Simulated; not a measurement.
# HfTe2 monolayer (2H): modes against uniaxial strain along a, the zigzag direction, with the width clamped, part 2 of 3

Aim: how do the optical modes of HfTe2 monolayer (2H) shift and split under this strain?

DFT LDA, scalar-relativistic, plane waves, PAW; PAW set soft_1.

So far: Set-up; Relaxation.

## Step 3: Tight relaxation

Phonons need small forces and stress, so the relaxation is finished with tight tolerances on 12×12×1 k points.

Contents of input.yaml:

```yaml
crystal:
  lattice:
    - [3.8019099727, 0.0, 0.0]
    - [-1.9009549863, 3.2925506192, 0.0]
    - [0.0, 0.0, 31.0]
  atoms:
    - { symbol: Hf, position: [0.3333333333, 0.6666666667, 0.3225806452] }
    - { symbol: Te, position: [0.6666666667, 0.3333333333, 0.3816277005] }
    - { symbol: Te, position: [0.6666666667, 0.3333333333, 0.2635335898] }
  periodic: [true, true, false]
kpoints:
  mp_grid: { grid: [12, 12, 1] }
hamiltonian:
  xc: lda
  pseudopotentials: { kind: paw, paw: { folder: soft_1 }, xc_functional: pbe }
scf:
  occupations: { method: gaussian, width: 0.02 }
output:
  forces: true
  stress: true
  eigenvalues: true
  write_density: true
  write_potential: true
  elf: true
  volumetric_format: npy
relax:
  adjacent_minimum: "off"
  f_tol: 0.001
  max_steps: 60
  cell: { stress_2d_tol: 0.002 }
```

On the command line:

```sh
> dft run input.yaml --threads 4 --pin off --max-ram 16384MiB --backend cpu --events-out ev --progress --plain --runs-dir out
```

Numbers of over 12 decimals in the logs are rounded to 6 here.

The log of the run:

```text
[...]
Crystal: 3 atoms, lattice volume = 388.057 Å³
Basis set: ecut = 420 eV, 7615 PW (Γ)
Bands: 35, of which v1, the nominal top of the filled ones, is band 29 counted from 1 (28 counted from 0)
Symmetry: 12 space group operations
[...]
k-points: 19 of 144 (time reversal used)
[...]
--- Relaxed structure (3 steps of the walk, 2 accepted, 1 SCFs on fresh bases) ---
[...]
cell:  # Å, volume = 388.0596 Å³
    - [3.801921, -2.8867663233339622e-11, 0]
    - [-1.900960, 3.292560, 0]
    - [0, 0, 31.0]
  atoms:
    - { symbol: Hf, position: [0.333333, 0.666667, 0.322581] }
    - { symbol: Te, position: [0.666667, 0.333333, 0.381622] }
    - { symbol: Te, position: [0.666667, 0.333333, 0.263539] }
[key lines of the parts left out:]
SCF converged after 11 iterations
Free energy (F): -29133.849032 eV
Fermi energy:    -5.479579 eV
P = ½ c Tr σ = -0.0002 N/m
```

Run time: 30 s. Hardware: 4 threads of Arm Neoverse V2, shared host; peak memory 0.74 GiB.

Little changed from the start: no atom moved by 0.005 Å and no cell edge by 0.1 %.

This step gave:

- gap on the k-mesh: 0.1095 eV

Electrostatic potential energy in the ac plane at fractional y = 0.333, with atoms of Te within 0.2 Å of it. With pseudopotentials it is smooth inside the atoms' cores, unlike the true potential.

Values in eV, 24 rows by 14 columns, each cell a mean:
```
  0   0   0   0   0   0   0   0   0   0   0   0   0   0
  0   0   0   0   0   0   0   0   0   0   0   0   0   0
  0   0   0   0   0   0   0   0   0   0   0   0   0   0
  0   0   0   0   0   0   0   0   0   0   0   0   0   0
  0   0   0   0   0   0   0   0   0   0   0   0   0   0
  0   0   0   0   0   0   0   0   0   0   0   0   0   0
  0   0   0   0   0   0   0   0   0   0   0   0   0   0
  0   0   0   0   0   0   0   0   0   0   0   0   0   0
  0   0   0   0   0   0   0   0   0   0   0   0   0   0
  0   0   0   0   0   0   0   0   0   0   0   0   0   0
  0   0   0   0   0   0   0   0   0   0   0   0   0   0
  0   0   0   0   0   0   0   0   0   0   0   0   0   0
  0   0   0   0   0   0   0   0   0   0   0   0   0   0
 -1   0   0   0  -1  -1  -2  -3  -4  -4  -4  -3  -2  -1
 -5  -3  -2  -2  -4 -10 -20 -25 -17 -12 -13 -23 -24 -14
 -7  -7  -7  -7  -7  -8 -12 -16 -17 -16 -17 -17 -13  -9
 -9 -10 -12 -11  -9  -7  -7  -8  -9 -10 -10  -8  -7  -7
 -6  -3  -3  -3  -5 -11 -23 -27 -16  -9 -12 -25 -27 -16
 -2  -1  -1  -1  -1  -3  -6 -11 -13 -14 -14 -12  -8  -4
  0   0   0   0   0   0   0   0   0   0   0   0   0   0
  0   0   0   0   0   0   0   0   0   0   0   0   0   0
  0   0   0   0   0   0   0   0   0   0   0   0   0   0
  0   0   0   0   0   0   0   0   0   0   0   0   0   0
  0   0   0   0   0   0   0   0   0   0   0   0   0   0
```
Columns run along a (3.8 Å; values clipped at the 3rd and 97th percentile), rows up along c (31.0 Å). Atoms in or near the plane, at fractional coordinates: Te at (0.67, 0.38), Te at (0.67, 0.26).

ELF in the ac plane at fractional y = 0.333, with atoms of Te within 0.2 Å of it. It is the smooth field of the valence electrons, not physical close to the nuclei.

Ten even steps from '0' (0.00) to '9' (0.75), each cell a mean:
```
00000000000000
00000000000000
00000000000000
00000000000000
00000000000000
00000000000000
00000000000000
00000000000000
00000000000000
00000000000000
00000000000000
00000000000000
00000011222210
31002589999986
74236874322468
53224676544566
21112455544554
75237863111357
52014799988998
00000134555432
00000000000000
00000000000000
00000000000000
00000000000000
```
Columns run along a (3.8 Å), rows up along c (31.0 Å). Atoms in or near the plane, at fractional coordinates: Te at (0.67, 0.38), Te at (0.67, 0.26).

Valence density in the ac plane at fractional y = 0.333, with atoms of Te within 0.2 Å of it. It is the smooth field of the valence electrons, not physical close to the nuclei.

Ten steps, logarithmic in the rise over the least value, from '0' (0 e/Å³) to '9' (11 e/Å³), each cell a mean:
```
00000000000000
00000000000000
00000000000000
00000000000000
00000000000000
00000000000000
00000000000000
00000000000000
00000000000000
00000000000000
00000000000000
00000000000000
00000000000000
00000011121110
21112346899753
22222234566533
22222222333222
21112347999753
10000123444321
00000000000000
00000000000000
00000000000000
00000000000000
00000000000000
```
Columns run along a (3.8 Å), rows up along c (31.0 Å). Atoms in or near the plane, at fractional coordinates: Te at (0.67, 0.38), Te at (0.67, 0.26).

The largest force component left is 0.0076 meV/Å, within the tolerances set.

## Step 4: Modes at rest

Phonons follow from the second derivative of the energy, found here by linear response.

The modes at rest are the reference of the series.

input.yaml, the sections that differ from step 3:

```yaml
crystal:
  lattice:
    - [3.8019208911, 0.0, 0.0]
    - [-1.9009604455, 3.2925600749, 0.0]
    - [0.0, 0.0, 31.0]
  atoms:
    - { symbol: Hf, position: [0.3333333333, 0.6666666667, 0.3225806452] }
    - { symbol: Te, position: [0.6666666667, 0.3333333333, 0.3816222871] }
    - { symbol: Te, position: [0.6666666667, 0.3333333333, 0.2635390032] }
  periodic: [true, true, false]
output:
  eigenvalues: true
phonons:
  method: dfpt
# kpoints, hamiltonian, scf: as in step 3
# relax: removed
```

The log of the run:

```text
Warning: crystal.symmetry: narrowed to the stabiliser of the run's FFT grids — unitary ops 12 → 6. A phonons.method: dfpt run fills in the rows of the dynamical matrix that it does not solve by its symmetry operations, which is exact only for operations that map its FFT grids onto themselves: filled in by any other, the frequencies could depend on the order in which like atoms are typed, or, by more than the grids' own error, on where the crystal sits among the grids' points. Excluded: 6 operations. The run can therefore solve more perturbations, solve them on more k-points, or both, and cost more. [rest of the remark cut]
[...]
Crystal: 3 atoms, lattice volume = 388.060 Å³
Basis set: ecut = 420 eV, 7615 PW (Γ), exchange–correlation on 54×54×432 points (8 copies of the dense FFT grid, shifted against one another)
Bands: 35, of which v1, the nominal top of the filled ones, is band 29 counted from 1 (28 counted from 0)
Symmetry: 12 space group operations
k-points: 43 of 144 (irreducible under 2 space group operations, time reversal used)
[...]
SCF iter  14: F=-29133.849009 eV  HF=-29133.849009 eV  |F-HF|=1.46e-11  |Δ(HF+E_count)|=  7.64e-11  Δρ=1.82e-8  dr2=5.26e-12  ethr=1.00e-12  ⟨swp⟩=7.2  Hψ=8058  notcnv=0
SCF 1 converged in 14 iterations: F = -29133.849009 eV  dr2 = 5.26e-12
[...]
DFPT response loops at Γ: preconditioner auto → none (partly filled bands, converged f_vac=0.755); β = 0.50; Broyden in place of MSR1
SCF converged after 14 iterations
Free energy (F): -29133.849009 eV
[...]
Internal energy: -29133.849008 eV  (E = F + TS)
E sigma→0 (E₀):  -29133.849009 eV
Entropy (-TS):   -0.000000 eV (-0.000 meV/atom)
Fermi energy:    -5.479604 eV
[...]
--- Band table (eV; the first three rows and the last of 43) ---
  k-point 0: bands = [... 25 lower, -6.5190, -6.5190, -5.5325, -5.5325, -4.3118, -2.0737, -2.0737, -1.9076, ... 2 higher]
  k-point 1: bands = [... 25 lower, -6.6421, -6.4670, -5.6870, -5.6712, -4.3591, -2.2528, -2.2263, -2.0122, ... 2 higher]
  k-point 2: bands = [... 25 lower, -6.9880, -6.3290, -6.0448, -5.9894, -4.5760, -2.6007, -2.2961, -2.2305, ... 2 higher]
  k-point 42: bands = [... 25 lower, -8.2889, -7.6523, -7.5744, -6.2517, -4.7495, -2.6026, -2.1547, -1.8167, ... 2 higher]
--- Phonons (Γ-DFPT): 6 representative perturbations + reference, on 43 of 144 k-points (Σ response iterations 27) ---
  ASR residual: 1.474e-4 → 0.000e0 eV/Å²; symmetrization residual: 3.025e-5 eV/Å²
  The last average, over the group as it would stand without the narrowing to the FFT grids, took up to 3.180e-5 eV/Å² of the zone centre's force constants
  ASR residual per site (eV/Å²): 3.18e-5 1.47e-4 7.25e-5
  Γ frequencies (cm⁻¹): 0.00 0.00 0.00 59.87 59.87 124.21 124.21 160.29 183.04
  non-analytic LO–TO correction: not included (Born effective charges unavailable; polar crystals: no LO–TO splitting at Γ)
```

The job ended after 2 min (4 threads; peak memory 1.9 GiB).

Numbers from this step:

| Quantity | Value |
| --- | --- |
| sum-rule residual before enforcement | 1.47e-4 eV/Å² |
| point group | -6m2 |
| highest optical mode at the zone centre (no LO-TO term) | 183.0 cm⁻¹ |
| lowest optical zone-centre mode | 59.87 cm⁻¹ |

Without the LO-TO term. Patterns of degenerate modes are one choice out of their space. Modes at Γ, with each element's share of the kinetic energy:

```csv
mode,frequency (cm⁻¹),symmetry,Hf %,Te %
1,0.0,acoustic,41,59
2,0.0,acoustic,41,59
3,0.0,acoustic,41,59
4,59.9,E'',0,100
5,59.9,E'',0,100
6,124.2,E',59,41
7,124.2,E',59,41
8,160.3,A1',0,100
9,183.0,A2'',59,41
```

Displacements in mode 5 (59.9 cm⁻¹), the largest set to 1:
```
Hf1  0.00  0.00  0.00
Te2 -1.00 -0.33  0.00
Te3  1.00  0.33  0.00
```

Displacements in mode 7 (124.2 cm⁻¹), the largest set to 1:
```
Hf1  0.00  1.00  0.00
Te2  0.00 -0.70  0.00
Te3  0.00 -0.70  0.00
```

Before it was imposed, the acoustic sum rule was missed by 1.5e-4 eV/Å². Small misses are needed for a sound result but don't prove that mesh and cutoff are converged. The lowest optical mode is real, 59.9 cm⁻¹.

## Step 5: A member of the series: uniaxial strain of +1 % along a, the zigzag direction, with the width clamped

The cell takes a uniaxial strain of +1 % along a, the zigzag direction, with the width clamped. The cell is held, and the atoms relax in it.

input.yaml, the sections that differ from step 4:

```yaml
crystal:
  lattice:
    - [3.8399401, 0.0, 0.0]
    - [-1.91997005, 3.2925600749, 0.0]
    - [0.0, 0.0, 31.0]
  atoms:
    - { symbol: Hf, position: [0.3333333333, 0.6666666667, 0.3225806452] }
    - { symbol: Te, position: [0.6666666667, 0.3333333333, 0.3816222871] }
    - { symbol: Te, position: [0.6666666667, 0.3333333333, 0.2635390032] }
  periodic: [true, true, false]
output:
  forces: true
  stress: true
  eigenvalues: true
relax:
  adjacent_minimum: "off"
  f_tol: 0.001
  max_steps: 60
# kpoints, hamiltonian, scf: as in step 4
# phonons: removed
```

The log of the run:

```text
[...]
--- Relaxed structure (5 steps of the walk, 4 accepted, 0 SCFs on fresh bases) ---
  F+E_penalty+E_count = -29133.84654707 eV   max|allowed force component| = 1.570e-4 eV/Å
  cell:  # Å, volume = 391.9402 Å³
    - [3.8399401, 0.0, 0.0]
    - [-1.91997005, 3.2925600749, 0.0]
    - [0.0, 0.0, 31.0]
  atoms:
    - { symbol: Hf, position: [0.332440, 0.664880, 0.322581] }
    - { symbol: Te, position: [0.667113, 0.334227, 0.381447] }
    - { symbol: Te, position: [0.667113, 0.334227, 0.263714] }
[key lines of the parts left out:]
SCF converged after 4 iterations
Free energy (F): -29133.846547 eV
Fermi energy:    -5.496815 eV
P = ½ c Tr σ = -0.4311 N/m
```

The job ended after 59 s (4 threads; peak memory 0.93 GiB; 3.9 min of CPU time).

The steps of the relaxation:

```csv
step,energy less that of the first step (eV),largest force component (eV/Å)
1,0.0000,0.0640
2,0.0012,0.1488
3,-0.0005,0.0195
4,-0.0006,0.0002
5,-0.0006,0.0002
```

Relaxation step 2 was tried and not accepted.

Forces are held to the 4 operations that the run works with; a distortion that breaks them can't arise in this run.

Final coordinates:

```xyz
3
Lattice="3.8399 0.0000 0.0000 -1.9200 3.2926 0.0000 0.0000 0.0000 31.0000" Properties=species:S:1:pos:R:3
Hf    0.0000    2.1892   10.0000
Te    1.9200    1.1005   11.8249
Te    1.9200    1.1005    8.1751
```

This step gave:

| Property | Result |
| --- | --- |
| gap on the k-mesh | 0.1132 eV |
| area per atom | 4.214 Å² |

The largest force component left is 0.16 meV/Å.

## Step 6: Modes of this member: uniaxial strain of +1 % along a, the zigzag direction, with the width clamped

The zone-centre modes follow for uniaxial strain of +1 % along a, the zigzag direction, with the width clamped.

input.yaml, the sections that differ from step 5:

```yaml
crystal:
  lattice:
    - [3.8399401, 0.0, 0.0]
    - [-1.91997005, 3.2925600749, 0.0]
    - [0.0, 0.0, 31.0]
  atoms:
    - { symbol: Hf, position: [0.33243998, 0.66487996, 0.3225806452] }
    - { symbol: Te, position: [0.6671133433, 0.3342266866, 0.3814470685] }
    - { symbol: Te, position: [0.6671133433, 0.3342266866, 0.2637142219] }
  periodic: [true, true, false]
output:
  eigenvalues: true
phonons:
  method: dfpt
# kpoints, hamiltonian, scf: as in step 5
# relax: removed
```

The log of the run:

```text
[...]
Crystal: 3 atoms, lattice volume = 391.940 Å³
Basis set: ecut = 420 eV, 7659 PW (Γ), exchange–correlation on 54×54×432 points (8 copies of the dense FFT grid, shifted against one another)
Bands: 35, of which v1, the nominal top of the filled ones, is band 29 counted from 1 (28 counted from 0)
Symmetry: 4 space group operations
k-points: 43 of 144 (irreducible under 2 space group operations, time reversal used)
[...]
SCF iter  14: F=-29133.846526 eV  HF=-29133.846526 eV  |F-HF|=1.38e-10  |Δ(HF+E_count)|=  5.82e-11  Δρ=1.55e-8  dr2=1.05e-12  ethr=1.00e-12  ⟨swp⟩=7.1  Hψ=6663  notcnv=0
SCF 1 converged in 14 iterations: F = -29133.846526 eV  dr2 = 1.05e-12
[...]
SCF converged after 14 iterations
Free energy (F): -29133.846526 eV
[...]
Internal energy: -29133.846525 eV  (E = F + TS)
E sigma→0 (E₀):  -29133.846525 eV
Entropy (-TS):   -0.000000 eV (-0.000 meV/atom)
Fermi energy:    -5.496835 eV
[...]
--- Band table (eV; the first three rows and the last of 43) ---
  k-point 0: bands = [... 25 lower, -6.5384, -6.5161, -5.6351, -5.5511, -4.3030, -2.1381, -2.1290, -2.0129, ... 2 higher]
  k-point 1: bands = [... 25 lower, -6.6151, -6.5631, -5.7886, -5.6820, -4.3503, -2.2878, -2.2478, -2.1155, ... 2 higher]
  k-point 2: bands = [... 25 lower, -6.9673, -6.4299, -6.1447, -5.9834, -4.5661, -2.5921, -2.3640, -2.3279, ... 2 higher]
  k-point 42: bands = [... 25 lower, -8.3124, -7.6796, -7.5699, -6.2585, -4.7558, -2.6587, -2.2830, -1.8359, ... 2 higher]
[...]
ASR residual: 2.062e-4 → 0.000e0 eV/Å²; symmetrization residual: 7.256e-6 eV/Å²
[...]
ASR residual per site (eV/Å²): 2.06e-4 8.44e-5 7.11e-5
  Γ frequencies (cm⁻¹): 0.00 0.00 0.00 57.08 60.00 123.59 128.76 159.89 181.22
[...]
```

The job ended after 2.5 min (4 threads; peak memory 2 GiB; 9.7 min of CPU time).

This step gave:

- sum-rule residual before enforcement: 2.06e-4 eV/Å²
- point group: mm2
- highest optical mode at the zone centre (no LO-TO term): 181.2 cm⁻¹
- lowest optical zone-centre mode: 57.08 cm⁻¹

Without the LO-TO term. Patterns of degenerate modes are one choice out of their space. The modes at Γ (shares of kinetic energy by element, %):

```csv
mode,frequency (cm⁻¹),symmetry,Hf %,Te %
1,0.0,acoustic,41,59
2,0.0,acoustic,41,59
3,0.0,acoustic,41,59
4,57.1,B1,0,100
5,60.0,A2,0,100
6,123.6,A1,59,41
7,128.8,B2,59,41
8,159.9,A1,0,100
9,181.2,B1,59,41
```

The lowest optical mode is real, 57.1 cm⁻¹, and the highest lies at 181.2 cm⁻¹.

(Part 2 of 3 ends here.)

[Logs are printed without paths, hosts, clocks, repeated set-up lines and the standing remarks that a program may print on its own settings, such as how far it seeks lower states.]

[Hosts, paths, dates, database ids (printed as entryN), source tags and the programs' standing remarks are cut or masked in the printed files.]
